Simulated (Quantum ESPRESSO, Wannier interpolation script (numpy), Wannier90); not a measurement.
# 1T MoTe2 monolayer: intrinsic spin Hall effect, part 2 of 2

How well does 1T MoTe2 monolayer turn a charge current into a spin current?

Quantum ESPRESSO and Wannier90; PBE, plane waves, spinors with spin–orbit coupling; Wannier interpolation.

So far. Step 3 (Relaxation): Over 9 geometries the lattice constant goes from 3.525 to 3.504 Å and the thickness between the outer atoms from 3.70 to 3.74 Å; the total force ends at 0.0028 eV/Å. Step 4 (Self-consistent run): The run, held to time reversal, converged; its Fermi energy lies at 3.38 eV on this program's zero.

## 8. Wannier90

Level of this step: PBE plane-wave DFT on spinors with spin-orbit coupling, PseudoDojo norm-conserving fully relativistic potentials; Wannier functions (Wannier90).

The subspace is chosen for smoothness across the zone with the frozen states kept; with no localisation steps the functions are the projections of the trial orbitals on that subspace.

Contents of w.win:

```
num_wann = 28
num_bands = 94
exclude_bands = 1-28
dis_win_max = 22.1
dis_froz_max = 6.51
dis_num_iter = 40
dis_conv_tol = 1e-7
dis_mix_ratio = 0.8
num_iter = 0
conv_tol = 1e-6
conv_window = 4
num_print_cycles = 50
guiding_centres = true
spinors = true
spn_formatted = true
write_u_matrices = true
begin projections
f=0.000000,-0.000000,0.500000:s;d
f=0.333333,0.666667,0.614208:s;p
f=0.666667,0.333333,0.385792:s;p
end projections
begin unit_cell_cart
ang
 3.50442973 0.00000000 0.00000000
 -1.75221487 3.03492518 0.00000000
 0.00000000 0.00000000 16.37000000
end unit_cell_cart
begin atoms_frac
Mo 0.00000000 -0.00000000 0.50000000
Te 0.33333333 0.66666667 0.61420753
Te 0.66666667 0.33333333 0.38579247
end atoms_frac
mp_grid = 5 5 1
begin kpoints
 0.0000000000 0.0000000000 0.0000000000
 0.0000000000 0.2000000000 0.0000000000
 0.0000000000 0.4000000000 0.0000000000
 ... (the rest of the uniform mesh)
end kpoints
```

The run is started by

```sh
> OMP_NUM_THREADS=1 mpirun -n 4 wannier90.x w > wannier90.out
```

What it wrote:

```text
[excerpt: banners, tables of k-points and intermediate centres left out]
                                    SYSTEM
                                    ------
                              Lattice Vectors (Ang)
                    a_1     3.504430   0.000000   0.000000
                    a_2    -1.752215   3.034925   0.000000
                    a_3     0.000000   0.000000  16.370000
                   Unit Cell Volume:     174.10611  (Ang^3)
                        Reciprocal-Space Vectors (Ang^-1)
                    b_1     1.792927   1.035147  -0.000000
                    b_2     0.000000   2.070293   0.000000
                    b_3     0.000000  -0.000000   0.383823
 *----------------------------------------------------------------------------*
 |   Site       Fractional Coordinate          Cartesian Coordinate (Ang)     |
 +----------------------------------------------------------------------------+
 | mo   1   0.00000   0.00000   0.50000   |    0.00000   0.00000   8.18500    |
 | te   1   0.33333   0.66667   0.61421   |   -0.00000   2.02328  10.05458    |
 | te   2   0.66667   0.33333   0.38579   |    1.75221   1.01164   6.31542    |
 *----------------------------------------------------------------------------*
                                ------------
                                K-POINT GRID
                                ------------
             Grid size =  5 x  5 x  1      Total points =   25
 *---------------------------------- MAIN ------------------------------------*
 |  Number of Wannier Functions               :                28             |
 |  Number of Objective Wannier Functions     :                28             |
[... cut ...]
 | Iter  Delta Spread     RMS Gradient      Spread (Ang^2)  |<-- CONV
 +--------------------------------------------------------------------+<-- CONV
 Initial State
      0     0.583E+02     0.0000000000       58.2684844813  <-- CONV
 Final State
  WF centre and spread    1  ( -0.000000,  0.000000,  8.185000 )     2.87994326
  WF centre and spread    2  ( -0.000000,  0.000000,  8.185000 )     2.87994325
  WF centre and spread    3  (  0.000000, -0.000000,  8.185000 )     1.61606949
  WF centre and spread    4  (  0.000000, -0.000000,  8.185000 )     1.61606949
  WF centre and spread    5  (  0.000000,  0.000000,  8.185000 )     1.73911907
  WF centre and spread    6  (  0.000000, -0.000000,  8.185000 )     1.73911907
  WF centre and spread    7  ( -0.000000, -0.000000,  8.185000 )     1.73911512
  WF centre and spread    8  ( -0.000000,  0.000000,  8.185000 )     1.73911512
  WF centre and spread    9  (  0.000000, -0.000000,  8.185000 )     1.58782828
  WF centre and spread   10  (  0.000000,  0.000000,  8.185000 )     1.58782828
  WF centre and spread   11  ( -0.000000, -0.000000,  8.185000 )     1.58782768
  WF centre and spread   12  (  0.000000,  0.000000,  8.185000 )     1.58782768
  WF centre and spread   13  ( -0.000016,  2.023293, 10.033755 )     1.52471051
  WF centre and spread   14  ( -0.000016,  2.023293, 10.033755 )     1.52471052
  WF centre and spread   15  ( -0.000000,  2.023284, 10.123149 )     2.79434648
  WF centre and spread   16  ( -0.000000,  2.023284, 10.123149 )     2.79434650
  WF centre and spread   17  (  0.000017,  2.010924, 10.086586 )     2.33654883
  WF centre and spread   18  (  0.000017,  2.010924, 10.086586 )     2.33654883
  WF centre and spread   19  ( -0.000000,  2.036291, 10.086584 )     2.33656386
  WF centre and spread   20  ( -0.000000,  2.036291, 10.086584 )     2.33656388
  WF centre and spread   21  (  1.752231,  1.011632,  6.336245 )     1.52471050
  WF centre and spread   22  (  1.752231,  1.011632,  6.336245 )     1.52471049
  WF centre and spread   23  (  1.752215,  1.011641,  6.246851 )     2.79434649
  WF centre and spread   24  (  1.752215,  1.011641,  6.246851 )     2.79434647
  WF centre and spread   25  (  1.752198,  1.024001,  6.283414 )     2.33654881
  WF centre and spread   26  (  1.752198,  1.024001,  6.283414 )     2.33654881
  WF centre and spread   27  (  1.752215,  0.998634,  6.283416 )     2.33656387
  WF centre and spread   28  (  1.752215,  0.998634,  6.283416 )     2.33656385
  Sum of centres and spreads ( 14.017719, 24.279402,229.180000 )    58.26848448
         Spreads (Ang^2)       Omega I      =    43.848942982
        ================       Omega D      =     0.074729351
                               Omega OD     =    14.344812148
    Final Spread (Ang^2)       Omega Total  =    58.268484481
 Writing checkpoint file w.chk... done
 *---------------------------------------------------------------------------*
 |                               PLOTTING                                    |
 *---------------------------------------------------------------------------*
 All done: wannier90 exiting
```

Numbers from this step:

```yaml
gauge_invariant_spread: 43.85 Å²
diagonal_spread: 0.07473 Å²
off_diagonal_spread: 14.34 Å²
total_spread: 58.27 Å²
```

## 9. Check of the interpolation

Before any sum the model is held against the path.

Contents of w.win:

```
(the same file with)
geninterp = true
```

The run is started by

```sh
> OMP_NUM_THREADS=1 postw90.x w > geninterp.out
```

What it wrote:

```text
[excerpt: banners, tables of k-points and intermediate centres left out]
                                    SYSTEM
                                    ------
                              Lattice Vectors (Ang)
                    a_1     3.504430   0.000000   0.000000
                    a_2    -1.752215   3.034925   0.000000
                    a_3     0.000000   0.000000  16.370000
                   Unit Cell Volume:     174.10611  (Ang^3)
                        Reciprocal-Space Vectors (Ang^-1)
                    b_1     1.792927   1.035147  -0.000000
                    b_2     0.000000   2.070293   0.000000
                    b_3     0.000000  -0.000000   0.383823
 *----------------------------------------------------------------------------*
 |   Site       Fractional Coordinate          Cartesian Coordinate (Ang)     |
 +----------------------------------------------------------------------------+
 | mo   1   0.00000   0.00000   0.50000   |    0.00000   0.00000   8.18500    |
 | te   1   0.33333   0.66667   0.61421   |   -0.00000   2.02328  10.05458    |
 | te   2   0.66667   0.33333   0.38579   |    1.75221   1.01164   6.31542    |
 *----------------------------------------------------------------------------*
 *-------------------------------- POSTW90 -----------------------------------*
 |  Number of Wannier Functions               :                28             |
 |  Number of electrons per state             :                 1             |
 |  Scissor shift applied to conduction bands :             0.000             |
 |  Number of valence bands                   :       not defined             |
 |  Fermi energy (eV)                         :             0.000             |
 |  Output verbosity (1=low, 5=high)          :                 1             |
[... cut ...]
 *----------------------------------------------------------------------------*
 *----------------------------------------------------------------------------*
 *------------------------Generic Band Interpolation--------------------------*
 |  Compute Properties at given k-points      :                 T             |
 |  Calculate band gradients                  :                 F             |
 |  Write data into a single file             :                 T             |
 *----------------------------------------------------------------------------*
 *---------------------------------- K-MESH ----------------------------------*
 +----------------------------------------------------------------------------+
 |                    Distance to Nearest-Neighbour Shells                    |
 |                    ------------------------------------                    |
 |          Shell             Distance (Ang^-1)          Multiplicity         |
 |          -----             -----------------          ------------         |
 +----------------------------------------------------------------------------+
 | The b-vectors are chosen automatically                                     |
 | The following shells are used:                       1,  2                 |
 +----------------------------------------------------------------------------+
 |                        Shell   # Nearest-Neighbours                        |
 |                        -----   --------------------                        |
 |                          1               2                                 |
 |                          2               6                                 |
 +----------------------------------------------------------------------------+
 | Completeness relation is fully satisfied [Eq. (B1), PRB 56, 12847 (1997)]  |
 +----------------------------------------------------------------------------+
 |                  b_k Vectors (Ang^-1) and Weights (Ang^2)                  |
 |                  ----------------------------------------                  |
 |            No.         b_k(x)      b_k(y)      b_k(z)        w_b           |
 |            ---        --------------------------------     --------        |
 +----------------------------------------------------------------------------+
 |                           b_k Directions (Ang^-1)                          |
 |                           -----------------------                          |
 |            No.           x           y           z                         |
 |            ---        --------------------------------                     |
 +----------------------------------------------------------------------------+
 Reading restart information from file w.chk :
 written on   at 00:05:26 ... done
 *---------------------------------------------------------------------------*
 |                      Generic Band Interpolation routines                  |
 *---------------------------------------------------------------------------*
 |                                All done.                                  |
 *---------------------------------------------------------------------------*
 *===========================================================================*
 *===========================================================================*
 All done: postw90 exiting
```

Wannier model against the run's bands. The electronic bands at the labelled points (eV, zero at the Fermi level; # counts the bands kept):

| point | #11 | #12 | #13 | #14 | #15 | #16 | #17 | #18 |
| --- | --- | --- | --- | --- | --- | --- | --- | --- |
| Γ | -0.80 | -0.80 | -0.79 | -0.79 | 0.95 | 0.95 | 1.75 | 1.75 |
| halfway | -1.48 | -1.48 | -1.13 | -1.13 | 0.32 | 0.32 | 1.10 | 1.10 |
| M | -1.94 | -1.94 | -0.61 | -0.61 | 0.61 | 0.61 | 0.81 | 0.81 |
| halfway | -2.46 | -2.46 | -0.59 | -0.59 | 0.63 | 0.63 | 0.85 | 0.85 |
| K | -3.14 | -3.14 | 0.03 | 0.03 | 0.18 | 0.18 | 0.61 | 0.61 |
| halfway | -1.70 | -1.70 | -0.77 | -0.77 | 0.10 | 0.10 | 0.80 | 0.80 |
| Γ | -0.80 | -0.80 | -0.79 | -0.79 | 0.95 | 0.95 | 1.75 | 1.75 |

The same for DFT:

| point | #11 | #12 | #13 | #14 | #15 | #16 | #17 | #18 |
| --- | --- | --- | --- | --- | --- | --- | --- | --- |
| Γ | -0.80 | -0.80 | -0.79 | -0.79 | 0.95 | 0.95 | 1.75 | 1.75 |
| M | -1.94 | -1.94 | -0.66 | -0.66 | 0.63 | 0.63 | 0.95 | 0.95 |
| K | -3.10 | -3.10 | 0.02 | 0.02 | 0.15 | 0.15 | 0.56 | 0.56 |
| Γ | -0.80 | -0.80 | -0.79 | -0.79 | 0.95 | 0.95 | 1.75 | 1.75 |

Numbers from this step:

- miss along the path near the Fermi energy, r.m.s.: 0.0356 eV
- miss along the path near the Fermi energy, largest: 0.1412 eV

## 10. Berry-phase sums

The spin Berry curvature peaks sharply where spin–orbit coupling splits states near the Fermi energy, so the sum is repeated on finer meshes, and a temperature smooths the occupation step.

A script takes Wannier90's subspace and gauge as they are, with no iterations of its own, and reads the exact spin matrices. Pairs of states closer than 0.02 eV are damped in the spin and orbital sums (the key broadening serves the optics alone). Meshes are rounded to multiples of the Wannier mesh, and the results are averaged over the point group, which imposes its zeros and equalities. The cell holds 16.4 Å along the normal, vacuum included. Logs give S/cm of that cell; tables and results give the sheet's conductance, and components with a current or field along the normal have no meaning.

Contents of berry.in:

```
seed = w
model = wannier90
reduce_mesh = true
fermi_energy = 3.39963
temperature = 100
threads = 4
meshes = 55 55 1  115 115 1  175 175 1
outer_window = -10.1 22.1
frozen_window = -10.1 6.51
broadening = 0.05
filled_bands = 18
```

The run is started by

```sh
> python berry.py berry.in
```

What it wrote:

```text
Wannier interpolation of Berry-phase quantities

 bands 94, functions 28, k-points 25 (5 5 1), neighbours 8
 states in the outer window: 82 to 92; frozen: 24 to 26
 subspace: Omega_I = 43.8489 A^2 [...]; least singular value of the projections 2.76e-01; [...]; share on the trial orbitals 0.9329
 total spread 58.2685 A^2
   n      centre (A)                     spread (A^2)
   1    0.0000    0.0000    8.1850     2.8799
   2    0.0000    0.0000    8.1850     2.8799
   3    0.0000    0.0000    8.1850     1.6161
   4    0.0000    0.0000    8.1850     1.6161
   5    0.0000    0.0000    8.1850     1.7391
   6    0.0000    0.0000    8.1850     1.7391
[...]
sums are averaged over 24 operations of the point group (12 with time reversal)
 model ready after 1 s

 anomalous Hall conductivity at the Fermi level (S/cm)
   mesh            T = 0: yz          zx          xy    |  T: yz          zx          xy       seconds   points summed
   55   55    1          0.0         0.0         0.0  |         0.0         0.0         0.0       1.0      3025
  115  115    1          0.0         0.0         0.0  |         0.0         0.0         0.0       0.5      1400
  175  175    1          0.0         0.0         0.0  |         0.0         0.0         0.0       1.0      3000
 mesh 55 55 1: spin Hall z:xy x:yz y:zx    -397.0       1.0      38.0; orbital    -466.5     106.8    1328.4; Nernst   0.000   0.000   0.000
 mesh 115 115 1: spin Hall z:xy x:yz y:zx    -396.8       1.0      38.0; orbital    -464.7     106.8    1327.3; Nernst   0.000   0.000   0.000
 mesh 175 175 1: spin Hall z:xy x:yz y:zx    -396.6       1.0      37.9; orbital    -464.8     106.9    1327.4; Nernst   0.000   0.000   0.000
 largest part removed by the averaging on the shifted mesh 55 55 1 (noise of model and mesh): ahc 0, shc 0, ohc 3

 at the Fermi level, T = 100 K: states below 17.998, density of states 1.130 /eV a cell
[...]
plasma energies xx yy zz (eV):    0.731    0.731    0.000
[...]
spin Hall conductivity ((hbar/e) S/cm); rows current, columns field
   x       -23.6        0.0        0.0
             0.0       23.6        1.0
             0.0      -37.9        0.0
   y         0.0       23.6       -1.0
            23.6        0.0        0.0
            37.9        0.0        0.0
   z         0.0     -396.6        0.0
           396.6        0.0        0.0
             0.0        0.0        0.0
 orbital (atom-centred) Hall conductivity ((hbar/e) S/cm); rows current, columns field
   x       154.9        0.0        0.0
             0.0     -154.9      106.9
             0.0    -1327.4        0.0
   y         0.0     -154.9     -106.9
          -154.9        0.0        0.0
          1327.4        0.0        0.0
   z         0.0     -464.8        0.0
           464.8        0.0        0.0
             0.0        0.0        0.0
[...]
hybrid Wannier centres of the lowest 18 bands of the model
   normal  place   least direct gap (eV)   Z2
   b3      0.0          0.143                  0

 done after 4 s
```

It took 4.2 s on 4 threads; peak memory 0.19 GiB; 11 s of CPU time.

The coarse mesh showed a gap, so the Fermi energy was left as typed; on the dense mesh the bands cross it and the electron count is off, so these sums are not taken as properties.

Read from the output:

| Property | Result |
| --- | --- |
| least singular value of the projections | 0.2765 |
| miss along the path near the Fermi energy, r.m.s. | 0.0356 eV |
| miss along the path near the Fermi energy, largest | 0.1412 eV |

## 11. Outcome

```json
{
 "Hall conductivities": "none obtained"
}
```

**Reading.** No Hall value is taken from this chain: the electron count at the typed Fermi energy is off, as told above.

[Logs and program files are shortened in this print: banners, set-up blocks, solver, clock and traceback lines can be left out without a mark of their own.]

[Logs are printed without paths, hosts, clocks, repeated set-up lines and the standing remarks that a program may print on its own settings, such as how far it seeks lower states.]

[Hosts, paths, dates, database ids (printed as entryN), source tags and the programs' standing remarks are cut or masked in the printed files.]

[Where a cell is said to come from a database of computed structures, the database is the Materials Project.]

[Lattice constants of own cells that a recipe calls measured were typed without a cited source.]

[This study's Quantum ESPRESSO runs used version 7.5.]
